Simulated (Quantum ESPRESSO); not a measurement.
# Simulated XPS, UPS and emission spectra of MnO2, part 21 of 28

What would valence photoemission of MnO2 look like, and what sets its shape?

Quantum ESPRESSO 7.5; DFT, PBE, plane waves, ultrasoft GBRV pseudopotentials, scalar-relativistic (the session's first sound run).

So far, absolute magnetization (μB): step 2 (the base run: self-consistent run) 6.19; step 6 (with a Hubbard U: self-consistent run) 6.87; step 10 (antiparallel moments: self-consistent run) 6.43; step 12 (with PBEsol: self-consistent run) 6.19; step 20 (another Hubbard U: self-consistent run) 8.26.

## 22. Projected DOS and spectra

Level of this step: DFT, PBE+U, plane waves, ultrasoft GBRV pseudopotentials, scalar-relativistic (Quantum ESPRESSO).

projwfc.x splits the states by atom and shell, which the spectra need, since each shell has its own cross section.

projwfc.in

```
&projwfc
  prefix = 'pes'
  outdir = './tmp'
  filpdos = 'pes'
  ngauss = 0
  degauss = 0.00735
  DeltaE = 0.05
  Emin = -25.66
  Emax = 22.34
/
```

Command:

```sh
$ OMP_NUM_THREADS=1 mpirun -n 4 projwfc.x -nk 4 -in projwfc.in > projwfc.out
```

The program printed:

```text
[banner, memory and clock lines left out]
Program PROJWFC v.7.5 starts

          URL

     ./tmp/pes.save/

     IMPORTANT: XC functional enforced from input :
     Exchange-correlation= PBE
                           (   1   4   3   4   0   0   0)
     Any further DFT definition will be discarded
     Please, verify this is what you really want

     G-vector sticks info

     Check: negative core charge=   -0.000050

     negative rho (up, down):  0.000E+00 1.272E-03

     Gaussian broadening (read from input): ngauss,degauss=   0    0.007350

     Calling projwave ....

  Problem Sizes
  natomwfc =           42
  nbnd     =           45
  nkstot   =          240
  npwx     =         1628
  nkb      =           88

     Atomic states used for projection
     (read from pseudopotential files):

     state #   1: atom   1 (Mn ), wfc  1 (l=0 m= 1)
     state #   2: atom   1 (Mn ), wfc  2 (l=1 m= 1)
     state #   3: atom   1 (Mn ), wfc  2 (l=1 m= 2)
     state #   4: atom   1 (Mn ), wfc  2 (l=1 m= 3)
     state #   5: atom   1 (Mn ), wfc  3 (l=0 m= 1)
     state #   6: atom   1 (Mn ), wfc  4 (l=2 m= 1)
     state #   7: atom   1 (Mn ), wfc  4 (l=2 m= 2)
     state #   8: atom   1 (Mn ), wfc  4 (l=2 m= 3)
     state #   9: atom   1 (Mn ), wfc  4 (l=2 m= 4)
     state #  10: atom   1 (Mn ), wfc  4 (l=2 m= 5)
     state #  11: atom   1 (Mn ), wfc  5 (l=1 m= 1)
     state #  12: atom   1 (Mn ), wfc  5 (l=1 m= 2)
     state #  13: atom   1 (Mn ), wfc  5 (l=1 m= 3)
     state #  14: atom   2 (Mn ), wfc  1 (l=0 m= 1)
     state #  15: atom   2 (Mn ), wfc  2 (l=1 m= 1)
     state #  16: atom   2 (Mn ), wfc  2 (l=1 m= 2)
     state #  17: atom   2 (Mn ), wfc  2 (l=1 m= 3)
     state #  18: atom   2 (Mn ), wfc  3 (l=0 m= 1)
     state #  19: atom   2 (Mn ), wfc  4 (l=2 m= 1)
     state #  20: atom   2 (Mn ), wfc  4 (l=2 m= 2)
     state #  21: atom   2 (Mn ), wfc  4 (l=2 m= 3)
     state #  22: atom   2 (Mn ), wfc  4 (l=2 m= 4)
     state #  23: atom   2 (Mn ), wfc  4 (l=2 m= 5)
     state #  24: atom   2 (Mn ), wfc  5 (l=1 m= 1)
     state #  25: atom   2 (Mn ), wfc  5 (l=1 m= 2)
     state #  26: atom   2 (Mn ), wfc  5 (l=1 m= 3)
     state #  27: atom   3 (O  ), wfc  1 (l=0 m= 1)
     state #  28: atom   3 (O  ), wfc  2 (l=1 m= 1)
     state #  29: atom   3 (O  ), wfc  2 (l=1 m= 2)
     state #  30: atom   3 (O  ), wfc  2 (l=1 m= 3)
     state #  31: atom   4 (O  ), wfc  1 (l=0 m= 1)
     state #  32: atom   4 (O  ), wfc  2 (l=1 m= 1)
     state #  33: atom   4 (O  ), wfc  2 (l=1 m= 2)
     state #  34: atom   4 (O  ), wfc  2 (l=1 m= 3)
     state #  35: atom   5 (O  ), wfc  1 (l=0 m= 1)
     state #  36: atom   5 (O  ), wfc  2 (l=1 m= 1)
     state #  37: atom   5 (O  ), wfc  2 (l=1 m= 2)
     state #  38: atom   5 (O  ), wfc  2 (l=1 m= 3)
     state #  39: atom   6 (O  ), wfc  1 (l=0 m= 1)
     state #  40: atom   6 (O  ), wfc  2 (l=1 m= 1)
     state #  41: atom   6 (O  ), wfc  2 (l=1 m= 2)
     state #  42: atom   6 (O  ), wfc  2 (l=1 m= 3)

 k =   0.0000000000  0.0000000000  0.0000000000
==== e(   1) =   -71.82038 eV ====
     psi = 0.494*[#   1]+0.494*[#  14]+0.004*[#   5]+0.004*[#  18]
    |psi|^2 = 1.000
==== e(   2) =   -71.81814 eV ====
     psi = 0.485*[#   1]+0.485*[#  14]+0.003*[#  29]+0.003*[#  30]+0.003*[#  33]
          +0.003*[#  34]+0.003*[#  37]+0.003*[#  38]+0.003*[#  41]+0.003*[#  42]
          +0.003*[#   5]+0.003*[#  18]
    |psi|^2 = 1.000
==== e(   3) =   -40.49500 eV ====
     psi = 0.491*[#   2]+0.491*[#  15]+0.005*[#  11]+0.005*[#  24]+0.002*[#  28]
          +0.002*[#  32]+0.002*[#  36]+0.002*[#  40]
    |psi|^2 = 1.000
==== e(   4) =   -40.48734 eV ====
     psi = 0.248*[#   3]+0.248*[#   4]+0.248*[#  16]+0.248*[#  17]+0.001*[#  27]
          +0.001*[#  31]+0.001*[#  35]+0.001*[#  39]
    |psi|^2 = 1.000
==== e(   5) =   -40.48734 eV ====
     psi = 0.248*[#   3]+0.248*[#   4]+0.248*[#  16]+0.248*[#  17]+0.001*[#  27]
          +0.001*[#  31]+0.001*[#  35]+0.001*[#  39]
    |psi|^2 = 1.000
==== e(   6) =   -40.48666 eV ====
     psi = 0.489*[#   2]+0.489*[#  15]+0.010*[#  11]+0.010*[#  24]
    |psi|^2 = 1.000
==== e(   7) =   -40.45830 eV ====
     psi = 0.246*[#   3]+0.246*[#   4]+0.246*[#  16]+0.246*[#  17]+0.001*[#  12]
          +0.001*[#  13]+0.001*[#  25]+0.001*[#  26]+0.001*[#  29]+0.001*[#  30]
          +0.001*[#  33]+0.001*[#  34]+0.001*[#  37]+0.001*[#  38]+0.001*[#  41]
          +0.001*[#  42]
    |psi|^2 = 1.000
==== e(   8) =   -40.45830 eV ====
     psi = 0.246*[#   3]+0.246*[#   4]+0.246*[#  16]+0.246*[#  17]+0.001*[#  12]
          +0.001*[#  13]+0.001*[#  25]+0.001*[#  26]+0.001*[#  29]+0.001*[#  30]
          +0.001*[#  33]+0.001*[#  34]+0.001*[#  37]+0.001*[#  38]+0.001*[#  41]
          +0.001*[#  42]
    |psi|^2 = 1.000
==== e(   9) =    -8.82238 eV ====
     psi = 0.194*[#   5]+0.194*[#  18]+0.148*[#  27]+0.148*[#  31]+0.148*[#  35]
          +0.148*[#  39]+0.005*[#   1]+0.005*[#  14]+0.002*[#   6]+0.002*[#  19]

    |psi|^2 = 0.997
==== e(  10) =    -7.07110 eV ====
     psi = 0.200*[#  27]+0.200*[#  31]+0.200*[#  35]+0.200*[#  39]+0.039*[#  10]
          +0.039*[#  23]+0.039*[#   6]+0.039*[#  19]+0.017*[#   5]+0.017*[#  18]
          +0.001*[#  29]+0.001*[#  30]+0.001*[#  33]+0.001*[#  34]+0.001*[#  37]
          +0.001*[#  38]+0.001*[#  41]+0.001*[#  42]
    |psi|^2 = 0.999
==== e(  11) =    -6.44449 eV ====
     psi = 0.198*[#  27]+0.198*[#  31]+0.198*[#  35]+0.198*[#  39]+0.050*[#  12]
          +0.050*[#  13]+0.050*[#  25]+0.050*[#  26]+0.001*[#   3]+0.001*[#   4]
          +0.001*[#  16]+0.001*[#  17]
    |psi|^2 = 0.999
==== e(  12) =    -6.44449 eV ====
     psi = 0.198*[#  27]+0.198*[#  31]+0.198*[#  35]+0.198*[#  39]+0.050*[#  12]
          +0.050*[#  13]+0.050*[#  25]+0.050*[#  26]+0.001*[#   3]+0.001*[#   4]
          +0.001*[#  16]+0.001*[#  17]
    |psi|^2 = 0.999
==== e(  13) =     1.44981 eV ====
     psi = 0.155*[#   6]+0.155*[#  19]+0.140*[#  10]+0.140*[#  23]+0.043*[#  29]
          +0.043*[#  30]+0.043*[#  33]+0.043*[#  34]+0.043*[#  37]+0.043*[#  38]
          +0.043*[#  41]+0.043*[#  42]+0.022*[#   5]+0.022*[#  18]+0.003*[#  27]
          +0.003*[#  31]+0.003*[#  35]+0.003*[#  39]+0.003*[#   1]+0.003*[#  14]

    |psi|^2 = 0.999
==== e(  14) =     2.01021 eV ====
     psi = 0.358*[#   6]+0.358*[#  19]+0.034*[#  29]+0.034*[#  30]+0.034*[#  33]
          +0.034*[#  34]+0.034*[#  37]+0.034*[#  38]+0.034*[#  41]+0.034*[#  42]
          +0.002*[#   5]+0.002*[#  18]
    |psi|^2 = 1.000
==== e(  15) =     2.08849 eV ====
     psi = 0.356*[#   9]+0.356*[#  22]+0.036*[#  29]+0.036*[#  30]+0.036*[#  33]
          +0.036*[#  34]+0.036*[#  37]+0.036*[#  38]+0.036*[#  41]+0.036*[#  42]

    |psi|^2 = 0.998
==== e(  16) =     3.67533 eV ====
[...]
+0.002*[#  27]+0.002*[#  31]+0.002*[#  35]+0.002*[#  39]
[...]
+0.002*[#  27]+0.002*[#  31]+0.002*[#  35]+0.002*[#  39]
[...]
+0.001*[#  37]+0.001*[#  38]+0.001*[#  41]+0.001*[#  42]
[...]
+0.003*[#  11]+0.003*[#  24]+0.002*[#   5]+0.002*[#  18]
[...]
+0.002*[#  12]+0.002*[#  13]+0.002*[#  25]+0.002*[#  26]
[...]
+0.002*[#  12]+0.002*[#  13]+0.002*[#  25]+0.002*[#  26]
[...]
+0.003*[#  36]+0.003*[#  40]+0.001*[#   1]+0.001*[#  14]
[...]
psi = 0.005*[#   9]+0.005*[#  22]
[...]
+0.002*[#  36]+0.002*[#  40]
[...]
k =   0.0000000000  0.0000000000  0.2187012083
[...]
psi = 0.479*[#   1]+0.479*[#  14]+0.019*[#  11]+0.019*[#  24]
[...]
+0.002*[#  41]+0.002*[#  42]+0.001*[#  11]+0.001*[#  24]
[...]
+0.001*[#   6]+0.001*[#  19]
[...]
+0.010*[#   5]+0.010*[#  18]
[...]
+0.002*[#  35]+0.002*[#  39]
[...]
+0.002*[#   5]+0.002*[#  18]+0.001*[#  10]+0.001*[#  23]
[...]
psi = 0.499*[#   9]+0.499*[#  22]
[...]
+0.001*[#  27]+0.001*[#  31]+0.001*[#  35]+0.001*[#  39]
[...]
+0.001*[#  27]+0.001*[#  31]+0.001*[#  35]+0.001*[#  39]
[...]
+0.002*[#  41]+0.002*[#  42]+0.001*[#   2]+0.001*[#  15]
[...]
+0.001*[#  27]+0.001*[#  31]+0.001*[#  35]+0.001*[#  39]
[...]
+0.001*[#  27]+0.001*[#  31]+0.001*[#  35]+0.001*[#  39]
[...]
+0.005*[#  41]+0.005*[#  42]+0.002*[#  11]+0.002*[#  24]
[...]
+0.007*[#  11]+0.007*[#  24]
[...]
+0.004*[#  12]+0.004*[#  13]+0.004*[#  25]+0.004*[#  26]
[...]
+0.002*[#  35]+0.002*[#  39]
[...]
psi = 0.005*[#   9]+0.005*[#  22]
[...]
k =   0.0000000000  0.0000000000  0.3280518124
[...]
psi = 0.473*[#   1]+0.473*[#  14]+0.024*[#  11]+0.024*[#  24]
[...]
psi = 0.495*[#   2]+0.495*[#  15]+0.002*[#   5]+0.002*[#  18]
[...]
psi = 0.248*[#   3]+0.248*[#   4]+0.248*[#  16]+0.248*[#  17]
[...]
psi = 0.248*[#   3]+0.248*[#   4]+0.248*[#  16]+0.248*[#  17]
[...]
psi = 0.500*[#   9]+0.500*[#  22]
[...]
psi = 0.004*[#   9]+0.004*[#  22]
[...]
k =   0.0000000000  0.0000000000  0.4374024166
[...]
psi = 0.494*[#   2]+0.494*[#  15]+0.002*[#   5]+0.002*[#  18]
[...]
psi = 0.247*[#   3]+0.247*[#   4]+0.247*[#  16]+0.247*[#  17]
[...]
psi = 0.247*[#   3]+0.247*[#   4]+0.247*[#  16]+0.247*[#  17]
[...]
psi = 0.497*[#   9]+0.497*[#  22]
[...]
k =   0.0000000000  0.0000000000  0.5467530207
[...]
psi = 0.493*[#   2]+0.493*[#  15]
[...]
psi = 0.247*[#   3]+0.247*[#   4]+0.247*[#  16]+0.247*[#  17]
[...]
psi = 0.247*[#   3]+0.247*[#   4]+0.247*[#  16]+0.247*[#  17]
[...]
k =   0.0000000000  0.0000000000  0.6561036249
[...]
psi = 0.493*[#   2]+0.493*[#  15]
[...]
psi = 0.493*[#   2]+0.493*[#  15]+0.002*[#  11]+0.002*[#  24]
[...]
psi = 0.247*[#   3]+0.247*[#   4]+0.247*[#  16]+0.247*[#  17]
[...]
psi = 0.247*[#   3]+0.247*[#   4]+0.247*[#  16]+0.247*[#  17]
[...]
+0.005*[#  38]+0.005*[#  41]+0.005*[#  42]
[...]
+0.008*[#  32]+0.008*[#  36]+0.008*[#  40]
[...]
[... cut ...]
[...]
+0.001*[#  31]+0.001*[#  35]+0.001*[#  39]
[...]
+0.001*[#  31]+0.001*[#  35]+0.001*[#  39]
[...]
+0.002*[#  19]
[...]
k =  -0.5000000000 -0.5000000000  0.2187012083
[...]
+0.001*[#  41]+0.001*[#  42]
[...]
+0.001*[#  41]+0.001*[#  42]
[...]
+0.001*[#  32]+0.001*[#  36]+0.001*[#  40]
[...]
+0.001*[#  32]+0.001*[#  36]+0.001*[#  40]
[...]
+0.001*[#  35]+0.001*[#  39]
[...]
+0.001*[#  35]+0.001*[#  39]
[...]
+0.001*[#  13]+0.001*[#  25]+0.001*[#  26]
[...]
+0.001*[#  13]+0.001*[#  25]+0.001*[#  26]
[...]
+0.001*[#  41]+0.001*[#  42]
[...]
+0.001*[#  41]+0.001*[#  42]
[...]
+0.002*[#  17]
[...]
+0.002*[#  17]
[...]
+0.004*[#  14]
[...]
+0.004*[#  14]
[...]
+0.002*[#  15]+0.002*[#  19]
[...]
+0.002*[#  15]+0.002*[#  19]
[...]
+0.005*[#  36]+0.005*[#  40]+0.002*[#   5]+0.002*[#  18]
[...]
+0.005*[#  36]+0.005*[#  40]+0.002*[#   5]+0.002*[#  18]
[...]
+0.004*[#  42]
[...]
+0.004*[#  42]
[...]
+0.006*[#  36]+0.006*[#  40]+0.001*[#  11]+0.001*[#  24]
[...]
+0.006*[#  36]+0.006*[#  40]+0.001*[#  11]+0.001*[#  24]
    |psi|^2 = 0.995
==== e(  33) =    16.25464 eV ====
     psi = 0.183*[#   7]+0.183*[#   8]+0.183*[#  20]+0.183*[#  21]+0.054*[#  28]
[...]
+0.002*[#  12]+0.002*[#  13]+0.002*[#  25]+0.002*[#  26]
    |psi|^2 = 0.993
==== e(  34) =    16.25464 eV ====
     psi = 0.183*[#   7]+0.183*[#   8]+0.183*[#  20]+0.183*[#  21]+0.054*[#  28]
[...]
+0.002*[#  12]+0.002*[#  13]+0.002*[#  25]+0.002*[#  26]
    |psi|^2 = 0.993
==== e(  35) =    22.81336 eV ====
     psi = 0.151*[#  12]+0.151*[#  13]+0.151*[#  25]+0.151*[#  26]+0.039*[#  27]
[...]
|psi|^2 = 0.934
==== e(  36) =    22.81336 eV ====
     psi = 0.151*[#  12]+0.151*[#  13]+0.151*[#  25]+0.151*[#  26]+0.039*[#  27]
[...]
|psi|^2 = 0.934
==== e(  37) =    24.14463 eV ====
     psi = 0.290*[#   5]+0.290*[#  18]+0.051*[#  11]+0.051*[#  24]+0.033*[#  27]
[...]
+0.013*[#  42]+0.003*[#   6]+0.003*[#  10]+0.003*[#  19]+0.003*[#  23]
          +0.002*[#  28]+0.002*[#  32]+0.002*[#  36]+0.002*[#  40]
    |psi|^2 = 0.940
==== e(  38) =    24.14463 eV ====
     psi = 0.290*[#   5]+0.290*[#  18]+0.051*[#  11]+0.051*[#  24]+0.033*[#  27]
          +0.033*[#  31]+0.033*[#  35]+0.033*[#  39]+0.013*[#  29]+0.013*[#  30]
          +0.013*[#  33]+0.013*[#  34]+0.013*[#  37]+0.013*[#  38]+0.013*[#  41]
          +0.013*[#  42]+0.003*[#   6]+0.003*[#  10]+0.003*[#  19]+0.003*[#  23]
          +0.002*[#  28]+0.002*[#  32]+0.002*[#  36]+0.002*[#  40]
    |psi|^2 = 0.940
==== e(  39) =    26.29691 eV ====
     psi = 0.011*[#  12]+0.011*[#  13]+0.011*[#  25]+0.011*[#  26]+0.002*[#  28]
          +0.002*[#  32]+0.002*[#  36]+0.002*[#  40]+0.002*[#   7]+0.002*[#   8]
          +0.002*[#  20]+0.002*[#  21]+0.001*[#  27]+0.001*[#  31]+0.001*[#  35]
          +0.001*[#  39]
    |psi|^2 = 0.069
==== e(  40) =    26.29691 eV ====
     psi = 0.011*[#  12]+0.011*[#  13]+0.011*[#  25]+0.011*[#  26]+0.002*[#  28]
          +0.002*[#  32]+0.002*[#  36]+0.002*[#  40]+0.002*[#   7]+0.002*[#   8]
          +0.002*[#  20]+0.002*[#  21]+0.001*[#  27]+0.001*[#  31]+0.001*[#  35]
```

Run time: 4 s. Hardware: 4 MPI ranks of Arm Neoverse V2, shared host.

Numbers from this step:

```
share of occupied states in no projected shell : 0.002 of the occupied states in the window
DOS at the Fermi level                         : 2.052 states/eV/cell
```

Simulated valence spectra by photon energy, shown to 13 eV, since a deeper line would dwarf them at some energies; the 100 % can be that line's tail at the edge; this run's widths, added to any smearing of the DOS itself: Gaussian 0.35 eV, Lorentzian 0.05 eV plus 0.03 an eV of depth. Intensity against binding energy, zero at the Fermi level; values in % of the maximum within 13 eV:

```
binding energy (eV)  21.2 eV  40.8 eV  1486.7 eV  2150 eV  5414.7 eV
               -1.0    0.992     1.08      0.790    0.889       1.31
               -0.5     2.02     2.14       1.35     1.49       2.04
                0.0     37.1     37.7       19.3     20.4       23.9
                0.5     72.3     72.6       36.7     39.2       47.2
                1.0     92.6     91.4       43.2     45.9       54.5
                1.5     80.7     81.0       41.2     44.2       54.7
                2.0     56.9     57.5       30.2     32.6       42.0
                2.5     62.9     63.6       33.3     35.8       45.4
                3.0     85.8     88.0       49.3     53.7       73.1
                3.5     80.7     86.2       53.5     58.6       83.6
                4.0     64.7     73.2       49.4     52.8       69.2
                4.5     62.9     74.0       55.3     59.9       82.4
                5.0     70.8     86.9       68.8     73.4       94.4
                5.5     61.3     80.9       68.7     72.3       90.5
                6.0     60.9     89.6       84.0     86.8       99.6
                6.5     51.4     92.7       99.1     99.0       92.4
                7.0     33.5     59.8       63.7     63.7       59.0
                7.5     23.2     40.0       41.8     41.9       39.4
                8.0     30.5     51.9       53.6     53.9       51.5
                8.5     13.4     22.2       23.3     23.8       25.4
                9.0     3.32     5.43       6.11     6.50       8.08
                9.5     1.41     2.30       2.99     3.35       4.94
               10.0    0.893     1.46       2.23     2.63       4.43
               10.5    0.643     1.06       1.96     2.41       4.47
               11.0    0.494    0.835       1.89     2.41       4.79
               11.5        -    0.695       1.95     2.55       5.34
               12.0        -    0.607       2.11     2.83       6.15
               12.5        -    0.554       2.39     3.26       7.28
```

Spectra as before, but with a recipe of its own (widths, and in some runs the light), which changes peak heights and what is resolved: Gaussian 0.35 eV, Lorentzian 0.05 eV plus 0.03 times the binding energy, unpolarised light, analyser at 45°, Fermi edge at 300 K; some photon energies differ too.

Side by side:

```
                               quantity  this run  base run  difference
DOS at the Fermi level (states/eV/cell)    2.0518    0.5387        1.51
```

(Part 21 of 28 ends here.)

[Logs are printed without paths, hosts, clocks, repeated set-up lines and the standing remarks that a program may print on its own settings, such as how far it seeks lower states.]

[Hosts, paths, dates, database ids (printed as entryN), source tags and the programs' standing remarks are cut or masked in the printed files.]

[Maps of the electrostatic potential energy from the unnamed code leave out the sawtooth potential of an applied field or a dipole correction, so their vacuum need not be flat; work functions include it.]

[Peak lists hold at most the 14 tallest peaks of each spectrum; further lines can be left out.]
